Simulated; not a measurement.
# One crystal, many levels of theory: PtSSe/PtSSe (1T multilayer)

Wanted: a ladder of band gaps for PtSSe/PtSSe (1T multilayer), from density functionals to G0W0.

Calculated with an electronic-structure code; density functionals, hybrids and G0W0, plane waves, PAW.

## Step 1: Starting point

The cell holds 6 atoms: 2 Pt, 2 S and 2 Se. Its edges and angles: a = 3.621 Å, b = 3.621 Å, c = 37.500 Å, α = 90.0°, β = 90.0°, γ = 120.0°. Regions: layer 1 (PtSSe), 3 atoms (1 Pt, 1 S and 1 Se); layer 2 (PtSSe), 3 atoms (1 Pt, 1 S and 1 Se). Vacuum lies along c.

As a file:

```cif
data_structure
_symmetry_space_group_name_H-M 'P 1'
_symmetry_Int_Tables_number 1
_cell_length_a 3.6213
_cell_length_b 3.6213
_cell_length_c 37.5000
_cell_angle_alpha 90.000
_cell_angle_beta 90.000
_cell_angle_gamma 120.000
_cell_volume 425.88
loop_
_atom_site_label
_atom_site_type_symbol
_atom_site_fract_x
_atom_site_fract_y
_atom_site_fract_z
_atom_site_occupancy
Pt1 Pt 0.00000 0.00000 0.44013 1
S2 S 0.33333 0.66667 0.47120 1
Se3 Se 0.66667 0.33333 0.40489 1
Pt4 Pt 0.00000 0.00000 0.56355 1
S5 S 0.33333 0.66667 0.59511 1
Se6 Se 0.66667 0.33333 0.52927 1
```

The structure was relaxed with LDA. The runs that relaxed it are not among those shown. Spin-orbit coupling is left out unless a step names it. The Coulomb interaction is cut off across the vacuum.

The logs state that the PAW files were generated under PBE.

## Step 2: LDA on the 6×6×1 mesh

Levels along a band path and on the mesh show where this functional puts the band edges.

This step: DFT, LDA, plane waves, PAW; PAW set soft_1.

File input.yaml:

```yaml
crystal:
  lattice:
    - [3.6212747988, 0.0, 0.0]
    - [-1.8106373994, 3.1361159698, 0.0]
    - [0.0, 0.0, 37.5]
  atoms:
    - { symbol: Pt, position: [0.0, 0.0, 0.4401259127] }
    - { symbol: S, position: [0.3333333333, 0.6666666667, 0.4712004562] }
    - { symbol: Se, position: [0.6666666667, 0.3333333333, 0.4048897568] }
    - { symbol: Pt, position: [0.0, 0.0, 0.5635511415] }
    - { symbol: S, position: [0.3333333333, 0.6666666667, 0.5951102432] }
    - { symbol: Se, position: [0.6666666667, 0.3333333333, 0.5292651215] }
  periodic: [true, true, false]
kpoints:
  mp_grid: { grid: [6, 6, 1] }
  band_path:
    path:
      - [0, 0, 0]
      - [0.5, 0, 0]
      - [0.3333333333333, 0.3333333333333, 0]
      - [0, 0, 0]
    npoints: 10
hamiltonian:
  xc: lda
  pseudopotentials: { kind: paw, paw: { folder: soft_1 }, xc_functional: pbe }
scf:
  occupations: { method: fermi_dirac, width: 0.02 }
  n_extra_bands: 6
output:
  eigenvalues: true
  write_density: true
  write_potential: true
  elf: true
  volumetric_format: npy
```

Run with:

```bash
dft run input.yaml --threads 4 --pin off --max-ram 17510MiB --backend cpu --events-out ev --progress --plain --runs-dir out
```

Numbers of over 12 decimals in the logs are rounded to 6 here.

The program printed:

```text
scf.n_extra_bands = 6 over 40 filled bands (N_el = 80.0): the run solves 46 bands
Engine: dft, aarch64-unknown-linux-gnu
Pseudopotentials: kind: paw
Pseudopotential: Pt, paw, valence charge 18, recommended cutoff 420 eV (normal), soft_1/Pt.paw
Pseudopotential: S, paw, valence charge 6, recommended cutoff 420 eV (normal), soft_1/S.paw
Pseudopotential: Se, paw, valence charge 16, recommended cutoff 420 eV (normal), soft_1/Se.paw
Functional definition: SPW92
  exchange = slater_x
  correlation = pw_c
Crystal: 6 atoms, lattice volume = 425.878 Å³
Basis set: ecut = 420 eV, 8225 PW (Γ)
Bands: 46, of which v1, the nominal top of the filled ones, is band 40 counted from 1 (39 counted from 0)
Symmetry: 6 space group operations
Space group: P3m1 (ITA 156), of the structure as read, at distance tolerance 7.5e-5 Å
k-points: 7 of 36 (time reversal used)
Non-local potential: Pt, projectors of the file, l = 0: 3, l = 1: 2, l = 2: 2, l = 3: 1
Non-local potential: S, projectors of the file, l = 0: 2, l = 1: 2, l = 2: 1
Non-local potential: Se, projectors of the file, l = 0: 2, l = 1: 2, l = 2: 3, l = 3: 1
PAW form: soft (Blöchl's): semilocal exchange-correlation on the pseudo side does not see the compensation charge
PAW frozen core: Pt, regenerated for the run's functional, and the local potential with it (the file was generated under x = pbe(κ = 0.804, μ = 0.219515), c = pbe(β = 0.066725))
PAW frozen core: S, regenerated for the run's functional, and the local potential with it (the file was generated under x = pbe(κ = 0.804, μ = 0.219515), c = pbe(β = 0.066725))
PAW frozen core: Se, regenerated for the run's functional, and the local potential with it (the file was generated under x = pbe(κ = 0.804, μ = 0.219515), c = pbe(β = 0.066725))
PAW one-centre angular grid: Pt, 590 points (default); XC on 64 Gauss nodes
PAW one-centre angular grid: S, 110 points (default); XC on 64 Gauss nodes
PAW one-centre angular grid: Se, 590 points (default); XC on 64 Gauss nodes
Initial density: superposition of atomic densities (neutral atoms: chi_scale 0, normalization atom)
Initial wavefunctions: pseudopotential atomic-orbital guess
Functional: x = slater, c = lda
SCF iter   1: F=—  HF=-37002.617899 eV  |F-HF|=—  |Δ(HF+E_count)|=         —  Δρ=4.66e-2  dr2=1.10e1  ethr=3.10e-3  ⟨swp⟩=16.9  Hψ=2197  notcnv=0
preconditioner: auto → Resta (q_TF=auto, 2.065 Å⁻¹)  ε∞=2.9  [insulator: Δε(μ)=1.215 eV  Ē_g=8.559 eV  σ=0.020 eV  W_gap=1.00  n_scr=54 (ndim 8)  ℏωp=11.9 eV  f_vac=0.717  D(μ)=0.00/eV (n_scr^D=0)  ε∞_Penn≈2.9  vacuum switching on, ρ_ref=5.3e-3 e/Å³]
SCF iter   2: F=—  HF=-37001.350988 eV  |F-HF|=—  |Δ(HF+E_count)|=    1.27e0  Δρ=2.46e-2  dr2=9.59e0  ethr=3.10e-3  ⟨swp⟩=4.6  Hψ=915  notcnv=0  defer=14
preconditioner: auto → LDOS  [insulator: Δε(μ)=0.258 eV  Ē_g=8.632 eV  σ=0.020 eV  W_gap=0.51  n_scr=54 (ndim 8)  ℏωp=11.9 eV  f_vac=0.719  D(μ)=1.44/eV (n_scr^D=8)  ε∞_Penn≈2.9  β→1.0]
SCF iter   3: F=—  HF=-37000.430374 eV  |F-HF|=—  |Δ(HF+E_count)|=   9.21e-1  Δρ=5.85e-3  dr2=1.46e-1  ethr=3.10e-3  ⟨swp⟩=4.0  Hψ=681  notcnv=0  defer=10
SCF iter   4: F=—  HF=-37000.456629 eV  |F-HF|=—  |Δ(HF+E_count)|=   2.63e-2  Δρ=4.25e-3  dr2=4.24e-1  ethr=1.83e-4  ⟨swp⟩=4.6  Hψ=852  notcnv=0  defer=11
SCF iter   5: F=—  HF=-37000.426331 eV  |F-HF|=—  |Δ(HF+E_count)|=   3.03e-2  Δρ=1.61e-3  dr2=9.65e-2  ethr=1.83e-4  ⟨swp⟩=4.0  Hψ=629  notcnv=0  defer=12
SCF iter   6: F=—  HF=-37000.416077 eV  |F-HF|=—  |Δ(HF+E_count)|=   1.03e-2  Δρ=4.13e-4  dr2=3.53e-3  ethr=1.21e-4  ⟨swp⟩=3.3  Hψ=422  notcnv=0  defer=12
SCF iter   7: F=—  HF=-37000.416779 eV  |F-HF|=—  |Δ(HF+E_count)|=   7.02e-4  Δρ=2.45e-4  dr2=1.53e-3  ethr=4.41e-6  ⟨swp⟩=3.0  Hψ=694  notcnv=0  defer=12
SCF iter   8: F=—  HF=-37000.416669 eV  |F-HF|=—  |Δ(HF+E_count)|=   1.10e-4  Δρ=9.55e-5  dr2=3.41e-5  ethr=1.92e-6  ⟨swp⟩=2.3  Hψ=465  notcnv=0  defer=12
SCF iter   9: F=—  HF=-37000.416924 eV  |F-HF|=—  |Δ(HF+E_count)|=   2.55e-4  Δρ=3.81e-5  dr2=1.49e-5  ethr=4.26e-8  ⟨swp⟩=3.4  Hψ=746  notcnv=0  defer=12
SCF iter  10: F=—  HF=-37000.416924 eV  |F-HF|=—  |Δ(HF+E_count)|=   9.04e-8  Δρ=1.87e-5  dr2=5.08e-6  ethr=1.87e-8  ⟨swp⟩=3.1  Hψ=579  notcnv=0  defer=12
SCF iter  11: F=—  HF=-37000.416924 eV  |F-HF|=—  |Δ(HF+E_count)|=   1.17e-7  Δρ=8.47e-6  dr2=3.41e-7  ethr=6.35e-9  ⟨swp⟩=2.7  Hψ=498  notcnv=0  defer=12
SCF iter  12: F=-37000.416924 eV  HF=-37000.416924 eV  |F-HF|=4.81e-9  |Δ(HF+E_count)|=   1.13e-7  Δρ=2.30e-6  dr2=1.53e-8  ethr=1.25e-10  ⟨swp⟩=18.3  Hψ=1222  notcnv=0
SCF 1 converged in 12 iterations: F = -37000.416924 eV  dr2 = 1.53e-8
[...]
NSCF: frozen V_eff on 31 k-points
WARN: The output density's exchange-correlation potential varies sharply where the density is thin. Do not read a vacuum level from v_tot or v_xc, or from such a field of the output density. On a cell that repeats whose density bears no net charge and no dipole along the vacuum's axis use v_es (v_loc + v_h of the components); under efield.dipole_correction with no amplitude use v_es + v_field, which holds any externa [...]
SCF converged after 12 iterations
Free energy (F): -37000.416924 eV
Harris-Foulkes:  -37000.416924 eV  (|F-HF|=4.81e-9)
Internal energy: -37000.416924 eV  (E = F + TS)
E sigma→0 (E₀):  -37000.416924 eV
Entropy (-TS):   -0.000000 eV (-0.000 meV/atom)
Fermi energy:    -5.273000 eV
--- Per-component energies (eV) ---
  E_band       = -2698.734135
  E_kinetic    = 1629.303189
  E_local      = -339729.408265  (includes V_loc(G=0)·N_el)
  E_nonlocal   = -207.229451
  E_hartree    = 168779.017579
  E_xc         = -809.041143
  E_vxc        = -890.686198  (∫ρ·V_xc dr)
  E_paw        = -23659.665279  (= ΣΔE_a)
  E_vpaw       = -1058.752693  (= ΣTr[D̂ρ^β])
  E_aug_tail   = 0.001494  (compensation charges beyond the density's cutoff)
  E_ewald      = 156990.936021
  E_core_change = 5.668931  (= ΣΔE_core)
  E_smearing   = -0.000000  (= −TS)
  E_closure    = -0.000000  (closes the sum)
  Σ components = -37000.416924   (vs F -37000.416924, Δ=0.00e0)
--- Band table (eV; the first three rows and the last of 7) ---
  k-point 0: bands = [... 36 lower, -6.8343, -6.3079, -6.3079, -5.5160, -3.5453, -3.5453, -2.7860, -2.7860, ... 2 higher]
  k-point 1: bands = [... 36 lower, -6.8347, -6.2954, -6.1614, -5.6254, -4.3330, -3.9425, -3.9053, -3.0627, ... 2 higher]
  k-point 2: bands = [... 36 lower, -7.4080, -7.1582, -7.0110, -6.1701, -4.7148, -4.0254, -3.6493, -3.0592, ... 2 higher]
  k-point 6: bands = [... 36 lower, -7.6010, -7.4744, -7.1338, -6.7514, -5.0167, -4.4733, -3.6066, -3.2846, ... 2 higher]
```

Elapsed: 12 s, on 4 threads of Arm Neoverse V2, shared host; peak memory 0.93 GiB.

This step gave:

```yaml
filled_bands: 40
gap: 0.2410 eV
valence_top_at: k = (0.067, 0.067, 0.000)
conduction_bottom_at: K
least_direct_gap: 0.8451 eV
cell_height: 37.5 Å
thickness_between_outer_atoms: 7.133 Å
ionisation_potential_top_face: 5.765 eV
electron_affinity_top_face: 5.524 eV
```

Over mesh and path the gap is 0.241 eV, from k = (0.067, 0.067, 0.000) to k = (0.333, 0.333, 0.000). The least direct gap found is 0.845 eV, at k = (0.100, 0.100, 0.000). The program's warnings for this run: xc potential rough in thin density.

## Step 3: LDA+SOC on the 6×6×1 mesh

This run has two-component orbitals with spin-orbit coupling.

This step: DFT, LDA with spin-orbit coupling, plane waves, PAW; PAW set soft_1.

input.yaml, as its differences from that of step 2:

```diff
@@ -17,18 +17,18 @@
     path:
-      - [0, 0, 0]
-      - [0.5, 0, 0]
-      - [0.3333333333333, 0.3333333333333, 0]
-      - [0, 0, 0]
-    npoints: 10
+      - [0.0, 0.0, 0.0]
+      - [0.5, 0.0, 0.0]
+      - [0.3333333333, 0.3333333333, 0.0]
+      - [0.0666666667, 0.0666666667, 0.0]
+      - [0.1, 0.1, 0.0]
+    npoints: 1
 hamiltonian:
   xc: lda
-  pseudopotentials: { kind: paw, paw: { folder: soft_1 }, xc_functional: pbe }
+  pseudopotentials: { kind: paw_fr, paw: { folder: soft_1 }, xc_functional: pbe }
 scf:
   occupations: { method: fermi_dirac, width: 0.02 }
-  n_extra_bands: 6
+  n_extra_bands: 12
+magnetization:
+  noncollinear: true
+  spin_orbit: true
 output:
   eigenvalues: true
-  write_density: true
-  write_potential: true
-  elf: true
-  volumetric_format: npy
```

The program printed:

```text
[...]
non-collinear run that drives no moment, with spin-orbit: no starting moment large enough to seed its density (crystal.atoms[].spin), no starting occupations that ask for one, no magnetisation constraint and no magnetic field, so the semilocal B_xc is pinned to zero
Crystal: 6 atoms, lattice volume = 425.878 Å³
Basis set: ecut = 420 eV, 8225 PW (Γ)
Bands: 92, of which v1, the nominal top of the filled ones, is band 80 counted from 1 (79 counted from 0)
Symmetry: 6 space group operations + 6 with time reversal
[...]
k-points: 7 of 36 (time reversal used)
Projection manifold: j_resolved (fully-relativistic pseudo-atomic orbitals)
[...]
SCF iter   1: F=—  HF=-37069.809294 eV  |F-HF|=—  |Δ(HF+E_count)|=         —  Δρ=4.81e-2  dr2=1.21e1  dr2_m=0.00e0 (ungated)  ethr=3.10e-3  |M|=0.00e0 ∫|m|=0.00e0 μB  |m|>n=0.0e0 m-floor=0.0e0 τ_xc=0.0e0  β_m=0.30  ⟨swp⟩=16.9  Hψ=4822  notcnv=0
[...]
site 3: m = (+0.0000, +0.0000, +0.0000) μB, |m| = 0.0000 μB  (R = 0.99 Å)
  site 4: m = (+0.0000, +0.0000, +0.0000) μB, |m| = 0.0000 μB  (R = 0.99 Å)
  site 5: m = (+0.0000, +0.0000, +0.0000) μB, |m| = 0.0000 μB  (R = 1.01 Å)
Free energy (F): -37067.368986 eV
[...]
Internal energy: -37067.368986 eV  (E = F + TS)
E sigma→0 (E₀):  -37067.368986 eV
Entropy (-TS):   -0.000000 eV (-0.000 meV/atom)
Fermi energy:    -5.260422 eV
[...]
--- Band table (eV; the first three rows and the last of 7) ---
  k-point 0: bands = [... 76 lower, -6.1473, -6.1473, -5.5030, -5.5030, -3.6148, -3.6148, -3.4672, -3.4672, ... 8 higher]
  k-point 1: bands = [... 76 lower, -6.1460, -6.0667, -5.5978, -5.5918, -4.3749, -4.3001, -3.9690, -3.9557, ... 8 higher]
  k-point 2: bands = [... 76 lower, -6.9723, -6.8680, -6.1750, -6.0812, -4.7061, -4.6701, -4.0174, -4.0128, ... 8 higher]
  k-point 6: bands = [... 76 lower, -7.1951, -7.0498, -6.8407, -6.6454, -5.0180, -4.9593, -4.5312, -4.3564, ... 8 higher]
  ° read free of the cell's end (the report's vacuum.weakly_bound_levels)
[key lines of the parts left out:]
SCF converged after 15 iterations
Magnetization: |M| = 0.0000 μB,  M = (+0.0000, +0.0000, +0.0000) μB
```

Elapsed: 51 s, on 4 threads; peak memory 2.7 GiB.

This step gave:

```
gap                             : 0.2177 eV
valence top at                  : k = (0.067, 0.067, 0.000)
conduction bottom at            : K
least direct gap                : 0.7752 eV
cell height                     : 37.5 Å
thickness between outer atoms   : 7.133 Å
ionisation potential (top face) : 5.742 eV
electron affinity (top face)    : 5.524 eV
```

Over mesh and listed points the gap is 0.218 eV, from k = (0.067, 0.067, 0.000) to k = (0.333, 0.333, 0.000). The least direct gap found is 0.775 eV, at k = (0.100, 0.100, 0.000). LDA+SOC against LDA: 0.218 − 0.241 = −0.023 eV, with the same mesh, set of files (read in its fully relativistic form for the spin-orbit run) and cutoff, and both edges at the same k points. The spin-orbit run sees mesh and listed points alone, so its gap is an upper bound: the coupling can move an edge off these points, the more so as this crystal has no centre of inversion, and the change over the zone, its sign included where it is small, is not known.

## Step 4: HSE06 on the 6×6×1 mesh

HSE06 mixes in a quarter of exact exchange at short range.

This step: DFT, HSE06, plane waves, PAW; PAW set soft_1.

input.yaml, as its differences from that of step 3:

```diff
@@ -24,10 +24,7 @@
 hamiltonian:
-  xc: lda
-  pseudopotentials: { kind: paw_fr, paw: { folder: soft_1 }, xc_functional: pbe }
+  xc: hse06
+  pseudopotentials: { kind: paw, paw: { folder: soft_1 } }
 scf:
-  occupations: { method: fermi_dirac, width: 0.02 }
-  n_extra_bands: 12
-magnetization:
-  noncollinear: true
-  spin_orbit: true
+  occupations: { method: fixed }
+  n_extra_bands: 6
 output:
```

The program printed:

```text
[...]
davidson cushion auto → on  (no smearing: the cushion is to keep the highest requested band from converging to the state above it; pin scf.eigensolver.cushion to override)
Crystal: 6 atoms, lattice volume = 425.878 Å³
Basis set: ecut = 420 eV, 8225 PW (Γ)
Bands: 46, of which v1, the nominal top of the filled ones, is band 40 counted from 1 (39 counted from 0)
Symmetry: 6 space group operations
[...]
k-points: 7 of 36 (time reversal used)
[...]
k-point 0: bands = [... 36 lower, -7.1731, -6.5447, -6.5447, -5.5725, -3.1723, -3.1723, -2.2529, -2.2529, ... 2 higher]
  k-point 1: bands = [... 36 lower, -7.2865, -6.6218, -6.5145, -5.8058, -3.9982, -3.5565, -3.4458, -2.5187, ... 2 higher]
  k-point 2: bands = [... 36 lower, -8.0415, -7.6857, -7.4966, -6.4727, -4.3263, -3.6239, -3.1169, -2.4925, ... 2 higher]
  k-point 6: bands = [... 36 lower, -8.4403, -8.3041, -7.7816, -7.4122, -4.6413, -3.9864, -3.0656, -2.7021, ... 2 higher]
  the weakly bound empty levels are not read free of the cell's end (exact_exchange)
[key lines of the parts left out:]
Free energy (F): -37802.058570 eV
Fermi energy:    -5.572547 eV
```

Run time: 3.1 min. Hardware: 4 threads; peak memory 7.1 GiB.

This step gave:

- gap: 0.7705 eV
- valence top at: k = (0.067, 0.067, 0.000)
- conduction bottom at: K
- least direct gap: 1.390 eV
- ionisation potential (top face): 6.021 eV
- electron affinity (top face): 5.250 eV
- exact-exchange fraction: 0.25

Over mesh and listed points the gap is 0.771 eV, from k = (0.067, 0.067, 0.000) to k = (0.333, 0.333, 0.000). The least direct gap found is 1.390 eV, at k = (0.100, 0.100, 0.000). On the 6×6×1 mesh alone the same run gives 0.931 eV, so that mesh misses an edge of HSE06: 0.931 − 0.771 = +0.160 eV. HSE06 against LDA: 0.771 − 0.241 = +0.530 eV. The runs also differ in occupations, so how much of this comes from the functional alone is not known. The program's warnings for this run: metallic iterate.

## Step 5: G0W0@LDA, 6×6×1 mesh, 506 empty bands, screening to 65 eV, PAW set soft_1 files

G0W0 replaces the xc potential by a self-energy built once from the orbitals of the start. Levels are corrected in the window of bands that the input names, at points of the mesh.

This step: G0W0 on LDA, plane waves, PAW; PAW set soft_1.

input.yaml, as its differences from that of step 4:

```diff
@@ -15,17 +15,13 @@
   mp_grid: { grid: [6, 6, 1] }
-  band_path:
-    path:
-      - [0.0, 0.0, 0.0]
-      - [0.5, 0.0, 0.0]
-      - [0.3333333333, 0.3333333333, 0.0]
-      - [0.0666666667, 0.0666666667, 0.0]
-      - [0.1, 0.1, 0.0]
-    npoints: 1
 hamiltonian:
-  xc: hse06
-  pseudopotentials: { kind: paw, paw: { folder: soft_1 } }
+  xc: lda
+  pseudopotentials: { kind: paw, paw: { folder: soft_1 }, xc_functional: pbe }
 scf:
   occupations: { method: fixed }
-  n_extra_bands: 6
-output:
-  eigenvalues: true
+  convergence: { dr2_threshold: 1.0e-10 }
+gw:
+  n_empty_bands: 506
+  ecut_chi: 65.0
+  qp_bands: [v2, c2]
+  qp_kpoints: band_edges
+  screening: { model: contour_deformation }
```

The program printed:

```text
[...]
Crystal: 6 atoms, lattice volume = 425.878 Å³
Basis set: ecut = 420 eV, 8225 PW (Γ)
Bands: 48, of which v1, the nominal top of the filled ones, is band 40 counted from 1 (39 counted from 0)
Symmetry: 6 space group operations
[...]
k-points: 7 of 36 (time reversal used)
[...]
1    42     -3.9426   -16.4992    -2.8281   -20.0285  0.7102    -3.2198    -3.2413  root
[...]
6    39     -7.1339   -24.3241     3.1262   -21.2572  0.7011    -7.0746    -7.0744  root
     6    40     -6.7514   -24.6133     3.3051   -21.3385  0.6881    -6.7212    -6.7211  root
     6    41     -5.0167   -16.9132    -2.8407   -20.4589  0.7228    -4.2910    -4.3118  root
     6    42     -4.4734   -17.3805    -2.9820   -21.1222  0.7192    -3.6846    -3.7136  root
[key lines of the parts left out:]
SCF converged after 18 iterations
Free energy (F): -37000.416924 eV
Fermi energy:    -5.516035 eV
```

Elapsed: 11 min, on 4 threads; peak memory 6.1 GiB.

This step gave:

```yaml
bands_summed: 546
plane_waves_in_the_screening_matrix: 535
g0w0_gap_over_the_corrected_points: 1.042 eV
k_of_the_valence_top: 0, 0, 0
k_of_the_conduction_bottom: 0.3333, 0.3333, 0
starting_gap_on_the_mesh: 0.4993 eV
z_at_the_valence_top: 0.7247
z_at_the_conduction_bottom: 0.7228
least_direct_g0w0_gap_over_the_corrected_points: 1.768 eV
```

Over 6 of 7 irreducible mesh points the G0W0 gap is 1.042 eV, from k = Γ to k = (0.333, 0.333, 0.000). The LDA gap of this run on the mesh is 0.499 eV. The two states that bound the G0W0 gap lie that far apart at the start, so the correction of the gap is 1.042 − 0.499 = +0.543 eV. The program's warnings for this run: metallic iterate.

(Continued in part 2 of 2.)

[Paths, hosts, dates, memory and timing lines, banners, echoed tables and standing remarks are left out of the program output.]

[Logs are printed without paths, hosts, clocks, repeated set-up lines and the standing remarks that a program may print on its own settings, such as how far it seeks lower states.]

[Runs of the session that timed out or met a known fault of the program may be left out.]

[Cells called generated may have been cut or substituted from an entry of the Crystallography Open Database or the Materials Project.]

[Hosts, paths, dates, database ids (printed as entryN), source tags and the programs' standing remarks are cut or masked in the printed files.]
